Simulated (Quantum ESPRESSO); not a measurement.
**Simulated XPS, UPS and emission spectra of Mg**

Aim: the valence spectrum of Mg from He I to hard X-rays, and which orbitals make each feature.

Calculated with Quantum ESPRESSO 7.5; DFT, PBE, plane waves, ultrasoft GBRV pseudopotentials, scalar-relativistic, in the first sound run; inputs show where later runs differ.

## Step 1: Starting point

Symmetry: P6_3/mmc, No. 194, hexagonal system. Conventional cell: a = 3.209 Å, b = 3.209 Å, c = 5.210 Å, α = 90.00°, β = 90.00°, γ = 120.00°. Nearest to Mg lie 12 Mg at 3.20 to 3.21 Å.

## Step 2: The base run: self-consistent run

First the self-consistent run; potential, DOS and bands follow from it in later steps.

scf.in

```
&control
  calculation = 'scf'
  prefix = 'pes'
  outdir = './tmp'
  pseudo_dir = './pp'
  tprnfor = .true.
  tstress = .true.
/
&system
  ibrav = 0
  nat = 2
  ntyp = 1
  ecutwfc = 40.0
  ecutrho = 200.0
  occupations = 'smearing'
  nbnd = 18
  smearing = 'fd'
  degauss = 0.00367
/
&electrons
  conv_thr = 1.2e-08
  mixing_beta = 0.5
  electron_maxstep = 120
/
ATOMIC_SPECIES
Mg 24.3050 mg_pbe_v1.4.uspp.F.UPF
CELL_PARAMETERS angstrom
 3.209300000 0.000000000 0.000000000
 -1.604650000 2.779335328 0.000000000
 0.000000000 0.000000000 5.210300000
ATOMIC_POSITIONS crystal
Mg 0.666666667 0.333333333 0.750000000
Mg 0.333333333 0.666666667 0.250000000
K_POINTS automatic
12 12 8 0 0 0
```

Command:

```bash
$ OMP_NUM_THREADS=1 mpirun -n 4 pw.x -nk 4 -in scf.in > scf.out
```

The program printed:

```text
Program PWSCF v.7.5 starts

     This program is part of the open-source Quantum ESPRESSO suite
     for quantum simulation of materials; please cite
         "P. Giannozzi et al., J. Phys.:Condens. Matter 21 395502 (2009);
         "P. Giannozzi et al., J. Phys.:Condens. Matter 29 465901 (2017);
         "P. Giannozzi et al., J. Chem. Phys. 152 154105 (2020);
          URL
     in publications or presentations arising from this work. More details at

     Parallel version (MPI & OpenMP), running on       4 processor cores
     Number of MPI processes:                 4
     Threads/MPI process:                     1

     MPI processes distributed on     1 nodes
     22161 MiB available memory on the printing compute node when the environment starts

     Current dimensions of program PWSCF are:
     Max number of different atomic species (ntypx) = 10
     Max number of k-points (npk) =  40000
     Max angular momentum in pseudopotentials (lmaxx) =  4
     Message from routine setup:
     using ibrav=0 with symmetry is DISCOURAGED, use correct ibrav instead

     K-points division:     npool     =       4
     Subspace diagonalization in iterative solution of the eigenvalue problem:
     a serial algorithm will be used

     G-vector sticks info
     --------------------
     sticks:   dense  smooth     PW     G-vecs:    dense   smooth      PW
     Sum         511     409    121                14979    10695    1847

     Using Slab Decomposition

     bravais-lattice index     =            0
     lattice parameter (alat)  =       6.0647  a.u.
     unit-cell volume          =     313.6249 (a.u.)^3
     number of atoms/cell      =            2
     number of atomic types    =            1
     number of electrons       =        20.00
     number of Kohn-Sham states=           18
     kinetic-energy cutoff     =      40.0000  Ry
     charge density cutoff     =     200.0000  Ry
     scf convergence threshold =      1.2E-08
     mixing beta               =       0.5000
     number of iterations used =            8  plain     mixing
     Exchange-correlation=  SLA  PW   PBX  PBC
                           (   1   4   3   4   0   0   0)

     celldm(1)=   6.064698  celldm(2)=   0.000000  celldm(3)=   0.000000
     celldm(4)=   0.000000  celldm(5)=   0.000000  celldm(6)=   0.000000

     crystal axes: (cart. coord. in units of alat)
               a(1) = (   1.000000   0.000000   0.000000 )
               a(2) = (  -0.500000   0.866025   0.000000 )
               a(3) = (   0.000000   0.000000   1.623500 )

     reciprocal axes: (cart. coord. in units 2 pi/alat)
               b(1) = (  1.000000  0.577350 -0.000000 )
               b(2) = (  0.000000  1.154701  0.000000 )
               b(3) = (  0.000000 -0.000000  0.615953 )

     PseudoPot. # 1 for Mg read from file:
     ./pp/mg_pbe_v1.4.uspp.F.UPF
     Pseudo is Ultrasoft, Zval = 10.0
     Generated by new atomic code, or converted to UPF format
     Using radial grid of  821 points,  7 beta functions with:
                l(1) =   0
                l(2) =   0
                l(3) =   0
                l(4) =   1
                l(5) =   1
                l(6) =   2
                l(7) =   2
     Q(r) pseudized with  8 coefficients,  rinner =    1.200   1.200   1.200
                                                       1.200   1.200

     atomic species   valence    mass     pseudopotential
     Mg               10.00    24.30500     Mg( 1.00)

     24 Sym. Ops., with inversion, found (12 have fractional translation)

   Cartesian axes

     site n.     atom                  positions (alat units)
         1        Mg     tau(   1) = (   0.5000000   0.2886751   1.2176253  )
         2        Mg     tau(   2) = (  -0.0000000   0.5773503   0.4058751  )

     number of k points=    95  Fermi-Dirac smearing, width (Ry)=  0.0037
                       cart. coord. in units 2pi/alat
        k(    1) = (   0.0000000   0.0000000   0.0000000), wk =   0.0017361
        k(    2) = (   0.0000000   0.0000000   0.0769941), wk =   0.0034722
        k(    3) = (   0.0000000   0.0000000   0.1539883), wk =   0.0034722
        k(    4) = (   0.0000000   0.0000000   0.2309824), wk =   0.0034722
        k(    5) = (   0.0000000   0.0000000  -0.3079765), wk =   0.0017361
        k(    6) = (   0.0000000   0.0962250   0.0000000), wk =   0.0104167
        k(    7) = (   0.0000000   0.0962250   0.0769941), wk =   0.0208333
        k(    8) = (   0.0000000   0.0962250   0.1539883), wk =   0.0208333
        k(    9) = (   0.0000000   0.0962250   0.2309824), wk =   0.0208333
        k(   10) = (   0.0000000   0.0962250  -0.3079765), wk =   0.0104167
        k(   11) = (   0.0000000   0.1924501   0.0000000), wk =   0.0104167
        k(   12) = (   0.0000000   0.1924501   0.0769941), wk =   0.0208333
        k(   13) = (   0.0000000   0.1924501   0.1539883), wk =   0.0208333
        k(   14) = (   0.0000000   0.1924501   0.2309824), wk =   0.0208333
        k(   15) = (   0.0000000   0.1924501  -0.3079765), wk =   0.0104167
        k(   16) = (   0.0000000   0.2886751   0.0000000), wk =   0.0104167
[...]
k(   88) = (   0.2500000   0.5292377   0.1539883), wk =   0.0416667
        k(   89) = (   0.2500000   0.5292377   0.2309824), wk =   0.0416667
        k(   90) = (   0.2500000   0.5292377  -0.3079765), wk =   0.0208333
        k(   91) = (   0.3333333   0.5773503   0.0000000), wk =   0.0034722
        k(   92) = (   0.3333333   0.5773503   0.0769941), wk =   0.0069444
        k(   93) = (   0.3333333   0.5773503   0.1539883), wk =   0.0069444
        k(   94) = (   0.3333333   0.5773503   0.2309824), wk =   0.0069444
        k(   95) = (   0.3333333   0.5773503  -0.3079765), wk =   0.0034722

     Dense  grid:    14979 G-vectors     FFT dimensions: (  27,  27,  48)

     Smooth grid:    10695 G-vectors     FFT dimensions: (  25,  25,  40)

     Estimated max dynamical RAM per process >      32.75 MB

     Estimated total dynamical RAM >     120.01 MB

     Initial potential from superposition of free atoms

     starting charge      19.3995, renormalised to      20.0000
     Starting wfcs are   10 randomized atomic wfcs +    8 random wfcs

     total cpu time spent up to now is        0.5 secs

     per-process dynamical memory:    23.5 Mb

     Self-consistent Calculation

     iteration #  1     ecut=    40.00 Ry     beta= 0.50
     Davidson diagonalization with overlap
     ethr =  1.00E-02,  avg # of iterations =  6.3

     total cpu time spent up to now is        1.7 secs

     total energy              =    -250.62251469 Ry
[...]
total cpu time spent up to now is        5.5 secs

     End of self-consistent calculation

          k = 0.0000 0.0000 0.0000 (  1315 PWs)   bands (ev):

   -70.7148 -70.7120 -37.5006 -37.4730 -37.4730 -37.4699 -37.4683 -37.4683
    -1.5655   3.6561   4.0709  16.1832  16.1832  16.2841  16.2841  17.0680
    18.6206  19.7296

          k = 0.0000 0.0000 0.0770 (  1328 PWs)   bands (ev):

   -70.7147 -70.7121 -37.4995 -37.4728 -37.4728 -37.4710 -37.4685 -37.4685
    -1.4784   2.6005   5.2772  16.1599  16.2521  16.2521  16.3433  16.3433
    18.6816  18.8059

          k = 0.0000 0.0000 0.1540 (  1304 PWs)   bands (ev):

   -70.7144 -70.7124 -37.4961 -37.4744 -37.4723 -37.4723 -37.4690 -37.4690
    -1.2176   1.5166   6.8128  14.2597  16.4515  16.4515  16.5149  16.5149
    18.7813  18.8486

          k = 0.0000 0.0000 0.2310 (  1304 PWs)   bands (ev):

   -70.7139 -70.7129 -37.4912 -37.4794 -37.4715 -37.4715 -37.4698 -37.4698
    -0.7847   0.5863   8.4947  12.2474  16.7400  16.7400  16.7640  16.7640
    18.3168  18.3169

          k = 0.0000 0.0000-0.3080 (  1316 PWs)   bands (ev):

   -70.7134 -70.7134 -37.4853 -37.4853 -37.4706 -37.4706 -37.4706 -37.4706
    -0.1823  -0.1823  10.3115  10.3115  16.9261  16.9261  16.9261  16.9262
    18.0652  18.0652

          k = 0.0000 0.0962 0.0000 (  1335 PWs)   bands (ev):

   -70.7146 -70.7119 -37.5000 -37.4744 -37.4735 -37.4701 -37.4698 -37.4686
    -1.4295   3.7799   4.2031  13.9150  14.9812  15.7831  17.6696  17.9344
    18.5677  19.3581

          k = 0.0000 0.0962 0.0770 (  1328 PWs)   bands (ev):

   -70.7145 -70.7120 -37.4989 -37.4742 -37.4733 -37.4717 -37.4696 -37.4688
    -1.3426   2.7298   5.4033  13.9767  15.0525  15.7286  16.6667  17.6487
    18.0431  18.8342

          k = 0.0000 0.0962 0.1540 (  1328 PWs)   bands (ev):

   -70.7142 -70.7123 -37.4957 -37.4751 -37.4737 -37.4727 -37.4700 -37.4693
    -1.0822   1.6478   6.9351  13.9981  14.6062  15.2659  15.9202  17.3424
    17.3841  18.4511

          k = 0.0000 0.0962 0.2310 (  1334 PWs)   bands (ev):

[...]
17.2627  18.1883

          k = 0.0000 0.0962-0.3080 (  1328 PWs)   bands (ev):

[...]
17.6097  17.6097

          k = 0.0000 0.1925 0.0000 (  1341 PWs)   bands (ev):

[...]
18.5104  18.6037

          k = 0.0000 0.1925 0.0770 (  1335 PWs)   bands (ev):

[...]
17.5104  17.9178

          k = 0.0000 0.1925 0.1540 (  1333 PWs)   bands (ev):

[...]
16.5740  17.8930

          k = 0.0000 0.1925 0.2310 (  1332 PWs)   bands (ev):

[...]
16.1637  17.2464

          k = 0.0000 0.1925-0.3080 (  1330 PWs)   bands (ev):

[...]
16.6149  16.6149

          k = 0.0000 0.2887 0.0000 (  1335 PWs)   bands (ev):

[...]
k = 0.0000 0.2887 0.0770 (  1335 PWs)   bands (ev):

[...]
k = 0.0000 0.2887 0.1540 (  1340 PWs)   bands (ev):

[...]
k = 0.0000 0.2887 0.2310 (  1335 PWs)   bands (ev):

[...]
k = 0.0000 0.2887-0.3080 (  1336 PWs)   bands (ev):

[...]
k = 0.0000 0.3849-0.3080 (  1346 PWs)   bands (ev):

[...]
k = 0.0000 0.4811-0.3080 (  1340 PWs)   bands (ev):

[...]
k = 0.0000-0.5774 0.0000 (  1336 PWs)   bands (ev):

[...]
k = 0.0000-0.5774 0.0770 (  1336 PWs)   bands (ev):

[...]
k = 0.0000-0.5774 0.1540 (  1354 PWs)   bands (ev):

[...]
k = 0.0000-0.5774 0.2310 (  1344 PWs)   bands (ev):

[...]
k = 0.0000-0.5774-0.3080 (  1352 PWs)   bands (ev):

[...]
k = 0.0833 0.1443-0.3080 (  1316 PWs)   bands (ev):

[...]
k = 0.0833 0.2406-0.3080 (  1330 PWs)   bands (ev):

[...]
k = 0.0833 0.3368-0.3080 (  1336 PWs)   bands (ev):

[...]
k = 0.0833 0.4330-0.3080 (  1346 PWs)   bands (ev):

[...]
k = 0.0833 0.5292-0.3080 (  1344 PWs)   bands (ev):

[...]
k = 0.1667 0.2887-0.3080 (  1336 PWs)   bands (ev):

[...]
k = 0.1667 0.3849-0.3080 (  1346 PWs)   bands (ev):

[...]
k = 0.1667 0.4811-0.3080 (  1352 PWs)   bands (ev):

[...]
k = 0.1667 0.5774-0.3080 (  1356 PWs)   bands (ev):

[...]
k = 0.2500 0.4330-0.3080 (  1348 PWs)   bands (ev):

[...]
k = 0.2500 0.5292 0.0000 (  1350 PWs)   bands (ev):

[...]
k = 0.2500 0.5292 0.0770 (  1352 PWs)   bands (ev):

[...]
k = 0.2500 0.5292 0.1540 (  1351 PWs)   bands (ev):

[...]
14.7192  19.0255

          k = 0.2500 0.5292 0.2310 (  1351 PWs)   bands (ev):

[...]
16.2110  17.2146

          k = 0.2500 0.5292-0.3080 (  1352 PWs)   bands (ev):

[...]
16.5928  16.5928

          k = 0.3333 0.5774 0.0000 (  1362 PWs)   bands (ev):

[...]
11.1960  22.1843

          k = 0.3333 0.5774 0.0770 (  1347 PWs)   bands (ev):

   -70.7114 -70.7114 -37.4905 -37.4883 -37.4883 -37.4822 -37.4803 -37.4803
     4.7921   4.7991   4.7991   8.6357   8.8324   8.8324  11.2818  11.9368
    11.9368  22.0248

          k = 0.3333 0.5774 0.1540 (  1353 PWs)   bands (ev):

   -70.7114 -70.7114 -37.4908 -37.4908 -37.4895 -37.4832 -37.4778 -37.4778
     5.0134   5.0134   5.0325   7.5997   7.9352   7.9352  12.8074  13.2969
    13.2969  20.4337

          k = 0.3333 0.5774 0.2310 (  1359 PWs)   bands (ev):

   -70.7114 -70.7114 -37.4926 -37.4926 -37.4881 -37.4846 -37.4760 -37.4760
     5.3219   5.3219   5.4334   6.7173   7.1804   7.1804  14.5035  14.8474
    14.8474  18.3587

          k = 0.3333 0.5774-0.3080 (  1332 PWs)   bands (ev):

   -70.7114 -70.7114 -37.4933 -37.4933 -37.4864 -37.4864 -37.4753 -37.4753
     5.5200   5.5200   5.9950   5.9950   6.8303   6.8303  16.1314  16.1314
    16.3586  16.3586

     the Fermi energy is     5.2555 ev

!    total energy              =    -250.64754017 Ry
     estimated scf accuracy    <          4.0E-09 Ry
     smearing contrib. (-TS)   =      -0.00057073 Ry
     internal energy E=F+TS    =    -250.64696944 Ry

     The total energy is F=E-TS. E is the sum of the following terms:
     one-electron contribution =    -210.34122365 Ry
     hartree contribution      =     100.56185367 Ry
     xc contribution           =     -33.75127619 Ry
     ewald contribution        =    -107.11632326 Ry

     convergence has been achieved in   6 iterations

     Forces acting on atoms (cartesian axes, Ry/au):

     atom    1 type  1   force =    -0.00000000   -0.00000000    0.00000000
     atom    2 type  1   force =     0.00000000    0.00000000    0.00000000

     Total force =     0.000000     Total SCF correction =     0.000000

     Computing stress (Cartesian axis) and pressure

          total   stress  (Ry/bohr**3)                   (kbar)     P=       -5.42
  -0.00001745  -0.00000000   0.00000000           -2.57       -0.00        0.00
  -0.00000000  -0.00001745   0.00000000           -0.00       -2.57        0.00
   0.00000000   0.00000000  -0.00007572            0.00        0.00      -11.14

     XML data file, charge density, pseudopotentials, collected wavefunctions

     Called by init_run:

     Called by electrons:

     Called by c_bands:

     Called by *egterg:

     Called by h_psi:
                                        0.00s GPU  (     675 calls)

     General routines

     Parallel routines

=------------------------------------------------------------------------------=
   JOB DONE.
=------------------------------------------------------------------------------=
```

Wall time 6.5 s (4 MPI ranks of Arm Neoverse V1, shared host); 26 s of CPU time.

This step gave:

```
free energy  : -3410.2335 eV
Fermi energy : 5.255 eV
pressure     : -0.542 GPa
```

The run ends at a pressure of -0.54 GPa.

(Continued in part 2 of 16.)

[Logs are printed without paths, hosts, clocks, repeated set-up lines and the standing remarks that a program may print on its own settings, such as how far it seeks lower states.]

[Hosts, paths, dates, database ids (printed as entryN), source tags and the programs' standing remarks are cut or masked in the printed files.]

[Maps of the electrostatic potential energy from the unnamed code leave out the sawtooth potential of an applied field or a dipole correction, so their vacuum need not be flat; work functions include it.]

[Peak lists hold at most the 14 tallest peaks of each spectrum; further lines can be left out.]
